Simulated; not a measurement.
# From PBE to G0W0: Sb2Se3 (quintuple layer), part 2 of 2

How far does one-shot GW move the PBE gap of Sb2Se3 (quintuple layer)?

PBE, then G0W0 on it, plane waves, PAW. Known limits of the many-body steps: finite bands, screening cutoff and k mesh; no spin-orbit coupling in G0W0; screening cutoff under 40 eV in some runs.

So far. Step 3 (Bands along the symmetry lines): Over mesh and path the gap is 0.555 eV, from k = (0.250, 0.000, 0.000) to k = Γ. The least direct gap found is 0.904 eV, at k = Γ.

In doubt: masses and optical values from hybrid runs of this build are listed as unsure (in some of the runs), which bears on the screening that GW takes from such a start.

## (4) G0W0 on the 6×6×1 mesh

G0W0 replaces the xc potential by a self-energy built once from the orbitals of the start. Levels are corrected in the window of bands that the input names, at points of the mesh.

This step: G0W0 on PBE, plane waves, PAW; PAW set soft_1.

The input, input.yaml:

```yaml
crystal:
  lattice:
    - [4.0634055082, 0.0, 0.0]
    - [-2.0317027541, 3.519012396, 0.0]
    - [0.0, 0.0, 37.0]
  atoms:
    - { symbol: Se, position: [0.0, 0.0, 0.5] }
    - { symbol: Sb, position: [0.3333333333, 0.6666666667, 0.5511895415] }
    - { symbol: Sb, position: [0.6666666667, 0.3333333333, 0.4488104585] }
    - { symbol: Se, position: [0.6666666667, 0.3333333333, 0.5932210228] }
    - { symbol: Se, position: [0.3333333333, 0.6666666667, 0.4067789772] }
  periodic: [true, true, false]
kpoints:
  mp_grid: { grid: [6, 6, 1] }
hamiltonian:
  xc: pbe
  pseudopotentials: { kind: paw, paw: { folder: soft_1 } }
scf:
  occupations: { method: fixed }
  convergence: { dr2_threshold: 1.0e-10 }
gw:
  n_empty_bands: 629
  ecut_chi: 65.0
  qp_bands: [v2, c2]
  qp_kpoints: band_edges
  screening: { model: contour_deformation }
```

Run with:

```bash
dft run input.yaml --threads 4 --pin off --max-ram 17510MiB --backend cpu --events-out ev --progress --plain --runs-dir out
```

Numbers of over 12 decimals in the logs are rounded to 6 here.

Log:

```text
[...]
Crystal: 5 atoms, lattice volume = 529.069 Å³
Basis set: ecut = 420 eV, 10299 PW (Γ)
Bands: 47, of which v1, the nominal top of the filled ones, is band 39 counted from 1 (38 counted from 0)
Symmetry: 12 space group operations
[...]
k-points: 7 of 36
[...]
SCF iter   1: F=—  HF=-29378.298271 eV  |F-HF|=—  |Δ(HF+E_count)|=         —  Δρ=1.44e-2  dr2=2.58e0  ethr=3.10e-3  ⟨swp⟩=6.7  Hψ=1148  notcnv=0  defer=37
[...]
SCF iter  12: F=-29377.711314 eV  HF=-29377.711314 eV  |F-HF|=1.60e-10  |Δ(HF+E_count)|=  2.00e-10  Δρ=3.96e-8  dr2=4.15e-11  ethr=1.00e-12  ⟨swp⟩=22.9  Hψ=1915  notcnv=0
SCF 1 converged in 12 iterations: F = -29377.711314 eV  dr2 = 4.15e-11
[...]
G₀W₀ screening: q 1/7
[... further progress lines ...]
SCF converged after 12 iterations
Free energy (F): -29377.711314 eV
[...]
Internal energy: -29377.711314 eV  (E = F + TS)
E sigma→0 (E₀):  -29377.711314 eV
Fermi energy:    -5.628601 eV
[...]
--- Band table (eV; the first three rows and the last of 7) ---
  k-point 0: bands = [... 35 lower, -6.6106, -6.6106, -6.4925, -5.8556, -4.9512, -3.9275, -3.9275, -3.1052, ... 4 higher]
  k-point 1: bands = [... 35 lower, -7.2571, -6.5201, -5.9900, -5.6286, -4.2430, -3.5610, -3.4730, -3.0286, ... 4 higher]
  k-point 2: bands = [... 35 lower, -7.3266, -7.0564, -6.6702, -5.7281, -4.2233, -3.2467, -2.9511, -2.3663, ... 4 higher]
  k-point 6: bands = [... 35 lower, -8.2561, -7.3233, -6.0366, -6.0366, -3.6335, -2.7912, -2.7912, -1.5312, ... 4 higher]
--- G₀W₀: contour deformation, 7 samples at zero and on the imaginary axis and 2 off it, 36 q-points, 629 empty bands' worth ---
  eigenvalues of the whole cell's RPA ε∞ on this k-mesh (on a slab, of 1 + 4πα/V) = 1.2350, 5.9579, 5.9579; static W/v taken at q = 0 is 0.354295
  bands read: the sum over 668 bands ends inside a degenerate multiplet in 1 slot, whose members it reads at an even weight; the widest, k=6: bands 668 to 669 (counted from 1) at 1/2 each
  gw.qp_kpoints: band_edges: 7 of 7 stored k-points solved, in 1 pass; an edge of the gap read off the rows below is read off those points alone
    ik  band        ε_KS         Σx   Σc(E_QP)       V_xc       Z   E_QP_lin       E_QP  E_QP is
     0    38     -6.4925   -15.7790     1.5566   -13.9789  0.6900    -6.7386    -6.7359  root
     0    39     -5.8556   -14.6162     0.2850   -14.2209  0.7212    -5.9662    -5.9659  root
     0    40     -4.9512    -9.5778    -2.9379   -12.7723  0.7425    -4.6930    -4.6946  root
     0    41     -3.9275   -10.1537    -2.9793   -13.4229  0.7286    -3.6351    -3.6375  root
     1    38     -5.9900   -15.2713     0.7632   -14.3379  0.7174    -6.1611    -6.1603  root
     1    39     -5.6286   -16.1380     0.9745   -15.0189  0.7129    -5.7738    -5.7733  root
     1    40     -4.2430   -10.0683    -2.9977   -13.3584  0.7322    -3.9484    -3.9506  root
     1    41     -3.5610   -10.4220    -3.0802   -13.8191  0.7226    -3.2410    -3.2441  root
     2    38     -6.6702   -16.8191     1.9476   -14.6205  0.6961    -6.9234    -6.9212  root
     2    39     -5.7281   -15.4533     0.7846   -14.5152  0.7160    -5.8822    -5.8815  root
     2    40     -4.2233    -9.7322    -2.9886   -12.9822  0.7316    -3.9601    -3.9619  root
     2    41     -3.2467   -10.4515    -3.1878   -13.9675  0.7167    -2.9146    -2.9185  root
     3    38     -6.7719   -16.7713     1.9918   -14.5218  0.6942    -7.0320    -7.0296  root
     3    39     -6.0754   -15.1864     0.9107   -14.0912  0.7120    -6.2612    -6.2600  root
     3    40     -4.2068    -9.5847    -3.0433   -12.8829  0.7303    -3.9502    -3.9519  root
     3    41     -3.2203   -10.3527    -3.1955   -13.8705  0.7165    -2.8942    -2.8980  root
     4    38     -5.9348   -16.2363     1.1523   -14.9064  0.7124    -6.1134    -6.1124  root
     4    39     -5.7364   -15.8720     0.9700   -14.7391  0.7147    -5.9000    -5.8993  root
     4    40     -3.7863   -10.0531    -3.0776   -13.4277  0.7273    -3.4864    -3.4893  root
     4    41     -3.4912   -10.4285    -3.1652   -13.9251  0.7191    -3.1563    -3.1598  root
     5    38     -6.4407   -16.2067     1.6392   -14.3321  0.6984    -6.6782    -6.6762  root
     5    39     -5.7690   -16.0396     1.0361   -14.8391  0.7146    -5.9341    -5.9334  root
     5    40     -3.6076    -9.8171    -3.1656   -13.2793  0.7238    -3.3083    -3.3110  root
     5    41     -3.4313   -10.0746    -3.2395   -13.6239  0.7176    -3.1180    -3.1215  root
     6    38     -6.0366   -16.1642     1.3525   -14.6085  0.7080    -6.2411    -6.2398  root
     6    39     -6.0366   -16.1642     1.3525   -14.6085  0.7080    -6.2411    -6.2398  root
     6    40     -3.6335    -9.6395    -3.1784   -13.1133  0.7246    -3.3354    -3.3380  root
     6    41     -2.7912   -10.4107    -3.4735   -14.2341  0.7027    -2.4368    -2.4412  root
```

The job ended after 8.7 min (4 threads of Arm Neoverse V2, shared host; peak memory 5.5 GiB; 34 min of CPU time).

Numbers from this step:

```
bands summed                                    : 668
plane waves in the screening matrix             : 655
q-points in the mesh                            : 36
G0W0 gap over the corrected points              : 1.079 eV
k of the valence top                            : 0, 0.1667, 0
k of the conduction bottom                      : 0, 0, 0
starting gap on the mesh                        : 0.6774 eV
Z at the valence top                            : 0.7129
Z at the conduction bottom                      : 0.7425
least direct G0W0 gap over the corrected points : 1.271 eV
```

Over all 7 irreducible mesh points the G0W0 gap is 1.079 eV, from k = (0.000, 0.167, 0.000) to k = Γ. The PBE gap of this run on the mesh is 0.677 eV. The two states that bound the G0W0 gap lie that far apart at the start, so the correction of the gap is 1.079 − 0.677 = +0.402 eV.

Labels follow the order of the start: v1 is the top filled band, c1 the lowest empty one; levels that stay degenerate share a row, the window can cut a multiplet, doubted levels are not marked in this list, bands outside the window were not corrected, and the list may be a part of the corrected levels. Levels before and after the correction, in eV, zero at the valence-band top of each column:

|  | conduction bottom | valence top |
| --- | --- | --- |
| Kohn-Sham | 0.68 | 0.00 |
| G0W0 | 1.08 | 0.00 |

|  | level | occupation | energy (eV) |
| --- | --- | --- | --- |
| Kohn-Sham | Γ v2 | 2 | -0.864 |
| Kohn-Sham | Γ v1 | 2 | -0.227 |
| Kohn-Sham | Γ c1 | 0 | 0.677 |
| Kohn-Sham | Γ c2 | 0 | 1.701 |
| Kohn-Sham | (0 0.167 0) v2 | 2 | -0.361 |
| Kohn-Sham | (0 0.167 0) v1 | 2 | 0.000 |
| Kohn-Sham | (0 0.167 0) c1 | 0 | 1.386 |
| Kohn-Sham | (0 0.167 0) c2 | 0 | 2.068 |
| G0W0 | Γ v2 | 2 | -0.963 |
| G0W0 | Γ v1 | 2 | -0.193 |
| G0W0 | Γ c1 | 0 | 1.079 |
| G0W0 | Γ c2 | 0 | 2.136 |
| G0W0 | (0 0.167 0) v2 | 2 | -0.387 |
| G0W0 | (0 0.167 0) v1 | 2 | 0.000 |
| G0W0 | (0 0.167 0) c1 | 0 | 1.823 |
| G0W0 | (0 0.167 0) c2 | 0 | 2.529 |

The parts of the quasiparticle energy for the two states that bound the G0W0 gap, in eV on the run's own scale (QP = start + Σx + Σc − Vxc, with Σc at the quasiparticle energy):

| edge | k | band | start | Σx | Σc | Vxc | Z | QP |
| --- | --- | --- | --- | --- | --- | --- | --- | --- |
| valence top | (0.000, 0.167, 0.000) | 39 | −5.629 | −16.138 | 0.975 | −15.019 | 0.713 | −5.773 |
| conduction bottom | Γ | 40 | −4.951 | −9.578 | −2.938 | −12.772 | 0.743 | −4.695 |

## (5) Spin-orbit coupling in PBE

This run has two-component orbitals with spin-orbit coupling.

This step: DFT, PBE with spin-orbit coupling, plane waves, PAW; PAW set soft_1.

Changes to input.yaml since step 4:

```diff
@@ -14,13 +14,21 @@
   mp_grid: { grid: [6, 6, 1] }
+  band_path:
+    path:
+      - [0, 0, 0]
+      - [0.5, 0, 0]
+      - [0.3333333333333, 0.3333333333333, 0]
+      - [0, 0, 0]
+    npoints: 10
 hamiltonian:
   xc: pbe
-  pseudopotentials: { kind: paw, paw: { folder: soft_1 } }
+  pseudopotentials: { kind: paw_fr, paw: { folder: soft_1 } }
 scf:
-  occupations: { method: fixed }
-  convergence: { dr2_threshold: 1.0e-10 }
-gw:
-  n_empty_bands: 629
-  ecut_chi: 65.0
-  qp_bands: [v2, c2]
-  qp_kpoints: band_edges
-  screening: { model: contour_deformation }
+  occupations: { method: fermi_dirac, width: 0.02 }
+  n_extra_bands: 10
+magnetization:
+  noncollinear: true
+  spin_orbit: true
+output:
+  eigenvalues: true
+  forces: true
+  stress: true
```

Log:

```text
[...]
non-collinear run that drives no moment, with spin-orbit: no starting moment large enough to seed its density (crystal.atoms[].spin), no starting occupations that ask for one, no magnetisation constraint and no magnetic field, so the semilocal B_xc is pinned to zero
Crystal: 5 atoms, lattice volume = 529.069 Å³
Basis set: ecut = 420 eV, 10299 PW (Γ), exchange–correlation on 60×60×500 points (8 copies of the dense FFT grid, shifted against one another)
Bands: 88, of which v1, the nominal top of the filled ones, is band 78 counted from 1 (77 counted from 0)
Symmetry: 12 space group operations + 12 with time reversal
[...]
k-points: 7 of 36
Projection manifold: j_resolved (fully-relativistic pseudo-atomic orbitals)
[...]
SCF iter   1: F=—  HF=-29383.559002 eV  |F-HF|=—  |Δ(HF+E_count)|=         —  Δρ=1.42e-2  dr2=2.47e0  dr2_m=0.00e0 (ungated)  ethr=3.10e-3  |M|=0.00e0 ∫|m|=0.00e0 μB  |m|>n=0.0e0 m-floor=0.0e0 τ_xc=0.0e0  β_m=0.30  ⟨swp⟩=11.9  Hψ=1873  notcnv=0
[...]
spin=Noncollinear: Resta preconditioning applied to the charge; magnetization (m_x, m_y, m_z) channels mix plain (no charge-response kernel on spin).
SCF iter   2: F=—  HF=-29383.073226 eV  |F-HF|=—  |Δ(HF+E_count)|=   4.86e-1  Δρ=7.53e-3  dr2=5.53e-1  dr2_m=0.00e0 (ungated)  ethr=3.10e-3  |M|=0.00e0 ∫|m|=0.00e0 μB  |m|>n=0.0e0 m-floor=0.0e0 τ_xc=0.0e0  β_m=0.37  ⟨swp⟩=3.0  Hψ=413  notcnv=0  defer=18
[...]
SCF iter   9: F=-29382.993174 eV  HF=-29382.993174 eV  |F-HF|=1.14e-8  |Δ(HF+E_count)|=   5.93e-7  Δρ=2.14e-6  dr2=2.60e-8  dr2_m=0.00e0 (ungated)  ethr=1.28e-10  |M|=0.00e0 ∫|m|=0.00e0 μB  |m|>n=0.0e0 m-floor=0.0e0 τ_xc=0.0e0  ⟨swp⟩=14.9  Hψ=1816  notcnv=0
SCF 1 converged in 9 iterations: F = -29382.993174 eV  dr2 = 2.60e-8
[...]
SCF converged after 9 iterations
Magnetization: |M| = 0.0000 μB,  M = (+0.0000, +0.0000, +0.0000) μB
Absolute magnetization: 0.0000 μB (∫|m|)
  site 0: m = (+0.0000, +0.0000, +0.0000) μB, |m| = 0.0000 μB  (R = 1.24 Å)
  site 1: m = (+0.0000, +0.0000, +0.0000) μB, |m| = 0.0000 μB  (R = 1.16 Å)
  site 2: m = (+0.0000, +0.0000, +0.0000) μB, |m| = 0.0000 μB  (R = 1.16 Å)
  site 3: m = (+0.0000, +0.0000, +0.0000) μB, |m| = 0.0000 μB  (R = 1.16 Å)
  site 4: m = (+0.0000, +0.0000, +0.0000) μB, |m| = 0.0000 μB  (R = 1.16 Å)
Free energy (F): -29382.993174 eV
[...]
Internal energy: -29382.993174 eV  (E = F + TS)
E sigma→0 (E₀):  -29382.993174 eV
Entropy (-TS):   -0.000000 eV (-0.000 meV/atom)
Fermi energy:    -5.295943 eV
[...]
--- Forces (eV/Å), atoms counted from 1 ---
  atom   1  Se     0.00000000     0.00000000     0.00000000
  atom   2  Sb    -0.00000000    -0.00000000    -0.00556309
  atom   3  Sb     0.00000000     0.00000000     0.00556309
  atom   4  Se     0.00000000     0.00000000     0.01170741
  atom   5  Se     0.00000000    -0.00000000    -0.01170741
  max |Σ_I F_I| component: 3.47e-18 eV/Å
--- 2D stress c σ (N/m, compression-positive) ---
        0.030377       0.000000       0.000000
        0.000000       0.030377       0.000000
        0.000000       0.000000       0.000000
  P = ½ c Tr σ = 0.0304 N/m
--- Band table (eV; the first three rows and the last of 7) ---
  k-point 0: bands = [... 74 lower, -6.4332, -6.4332, -5.8282, -5.8282, -5.0258, -5.0258, -4.0763, -4.0763, ... 6 higher]
  k-point 1: bands = [... 74 lower, -5.9831, -5.9831, -5.6021, -5.6021, -4.3089, -4.3089, -3.5448, -3.5448, ... 6 higher]
  k-point 2: bands = [... 74 lower, -6.6429, -6.6429, -5.7060, -5.7060, -4.2543, -4.2543, -3.2487, -3.2487, ... 6 higher]
  k-point 6: bands = [... 74 lower, -6.0311, -6.0311, -6.0250, -6.0250, -3.6530, -3.6530, -2.9133, -2.9133, ... 6 higher]
```

Run time: 93 s. Hardware: 4 threads; peak memory 3.1 GiB.

This step gave:

* filled bands: 78
* gap: 0.4611 eV
* valence top at: k = (0.250, 0.000, 0.000)
* conduction bottom at: Γ
* least direct gap: 0.8024 eV
* cell height: 37.00 Å
* thickness between outer atoms: 6.898 Å
* ionisation potential (top face): 5.487 eV
* electron affinity (top face): 5.026 eV

Over mesh and path the gap is 0.461 eV, from k = (0.250, 0.000, 0.000) to k = Γ. The least direct gap found is 0.802 eV, at k = Γ. PBE+SOC against PBE: 0.461 − 0.555 = −0.094 eV, with the same mesh, set of files (read in its fully relativistic form for the spin-orbit run) and cutoff, and both edges at the same k points.

## (6) Side by side

Each gap is the least one over the points named; times are wall times on shared hosts, not benchmarks. A G0W0 time includes the run's own self-consistent start. Rows marked * are further runs, not shown as steps, whose inputs differ from the G0W0 step on the same start in the columns given; solver thresholds can differ too.

| level | mesh | files, cutoff | bands summed, screening | points | gap (eV) | valence top | conduction bottom | least direct gap (eV) | time |
| --- | --- | --- | --- | --- | --- | --- | --- | --- | --- |
| PBE | 6×6×1 | soft_1 PAW, 420 eV | - | mesh and path | 0.555 | (0.250, 0.000, 0.000) | Γ | 0.904 | 6 s |
| PBE+SOC | 6×6×1 | soft_1 PAW, 420 eV | - | mesh and path | 0.461 | (0.250, 0.000, 0.000) | Γ | 0.802 | 93 s |
| G0W0@PBE* | 6×6×1 | soft_1 PAW, 420 eV | 142, 19.5 eV | all 7 irreducible mesh points | 0.978 | (0.000, 0.167, 0.000) | Γ | 1.208 | 48 s |
| G0W0@PBE* | 6×6×1 | soft_1 PAW, 420 eV | 331, 39 eV | all 7 irreducible mesh points | 0.999 | (0.000, 0.167, 0.000) | Γ | 1.218 | 2 min |
| G0W0@PBE | 6×6×1 | soft_1 PAW, 420 eV | 668, 65 eV | all 7 irreducible mesh points | 1.079 | (0.000, 0.167, 0.000) | Γ | 1.271 | 8.7 min |
| G0W0@PBE* | 3×3×1 | soft_1 PAW, 420 eV | 331, 39 eV | all 3 irreducible mesh points | 0.733 | (0.000, 0.333, 0.000) | Γ | 0.830 | 29 s |

## (7) Outcome

| Item | Value |
| --- | --- |
| PBE gap over mesh and path | 0.555 eV, from k = (0.250, 0.000, 0.000) to k = Γ |
| G0W0@PBE gap over all 7 irreducible mesh points | 1.079 eV, from k = (0.000, 0.167, 0.000) to k = Γ |
| PBE+SOC gap over mesh and path | 0.461 eV |
| GW settings | 6×6×1 mesh, 629 empty bands, screening to 65 eV, PAW set soft_1 files |
| known limits | finite bands, screening cutoff and k mesh; no spin-orbit coupling in G0W0; screening cutoff under 40 eV in some runs |

What this shows: Over all 7 irreducible mesh points the G0W0 gap is 1.079 eV, from k = (0.000, 0.167, 0.000) to k = Γ. The PBE gap of this run on the mesh is 0.677 eV. The two states that bound the G0W0 gap lie that far apart at the start, so the correction of the gap is 1.079 − 0.677 = +0.402 eV. The valence state moves by −5.773 − (−5.629) = −0.144 eV and the conduction state by −4.695 − (−4.951) = +0.256 eV, on the run's own scale; with 142 bands the edge states move by +0.389 and +0.690 eV, so the split between the edges depends on the bands and cutoff. Over mesh and path, PBE puts the valence top at k = (0.250, 0.000, 0.000), where no G0W0 correction was computed. The G0W0 gap over the whole zone is therefore not known from this run; at its settings it can only be equal to or under the 1.079 eV found, and no correction is carried over from another point. For the start itself the gap is 0.555 eV over mesh and path and 0.677 eV on the mesh of the G0W0 run. From 142 bands and 19.5 eV to 668 bands and 65 eV the gap moves by 1.079 − 0.978 = +0.101 eV (rung by rung 0.978, 0.999, 1.079 eV); bands and screening cutoff rise together, so their parts are not told apart. A line in one over the bands through the two highest rungs gives 1.079 + (1.079 − 0.999) × 331 / (668 − 331) = 1.158 eV, and through the pair below 0.999 + (0.999 − 0.978) × 142 / (331 − 142) = 1.015 eV. The two differ by 0.143 eV, not under the 0.030 eV asked, so the law does not hold well over these rungs and the limit is not known. With the 3×3×1 mesh in place of the 6×6×1 mesh and all else as in the G0W0@PBE row with 331 bands, the gap differs by 0.733 − 0.999 = −0.266 eV, and that of the start by 0.785 − 0.677 = +0.108 eV; an edge lies at another k point, so this need not be the shift of one pair of states. G0W0 on other starts in this series, not shown as steps and not all at these settings: 1.211 eV on HSE06 (6×6×1, soft_1 PAW, 331 bands, 39 eV). PBE+SOC against PBE: 0.461 − 0.555 = −0.094 eV, with the same mesh, set of files (read in its fully relativistic form for the spin-orbit run) and cutoff, and both edges at the same k points. What spin-orbit coupling does to the G0W0 levels was not computed, so no sum with the G0W0 gap is formed. The G0W0 runs are scalar-relativistic. G0W0 is shown with one set of atomic data (soft_1 PAW), so the error from the files is not known here. A screening cutoff under 40 eV is crude: G0W0@PBE with 142 bands at 19.5 eV and G0W0@PBE with 331 bands at 39 eV. Failed or unusable runs on PBE in this series, left out of the table: G0W0@PBE (6×6×1 mesh, soft_1 PAW files, 420 eV, 1156 empty bands) reached its time limit after 25 min.

[Paths, hosts, dates, memory and timing lines, banners, echoed tables and standing remarks are left out of the program output.]

[Logs are printed without paths, hosts, clocks, repeated set-up lines and the standing remarks that a program may print on its own settings, such as how far it seeks lower states.]

[Runs of the session that timed out or met a known fault of the program may be left out.]

[Cells called generated may have been cut or substituted from an entry of the Crystallography Open Database or the Materials Project.]

[Hosts, paths, dates, database ids (printed as entryN), source tags and the programs' standing remarks are cut or masked in the printed files.]
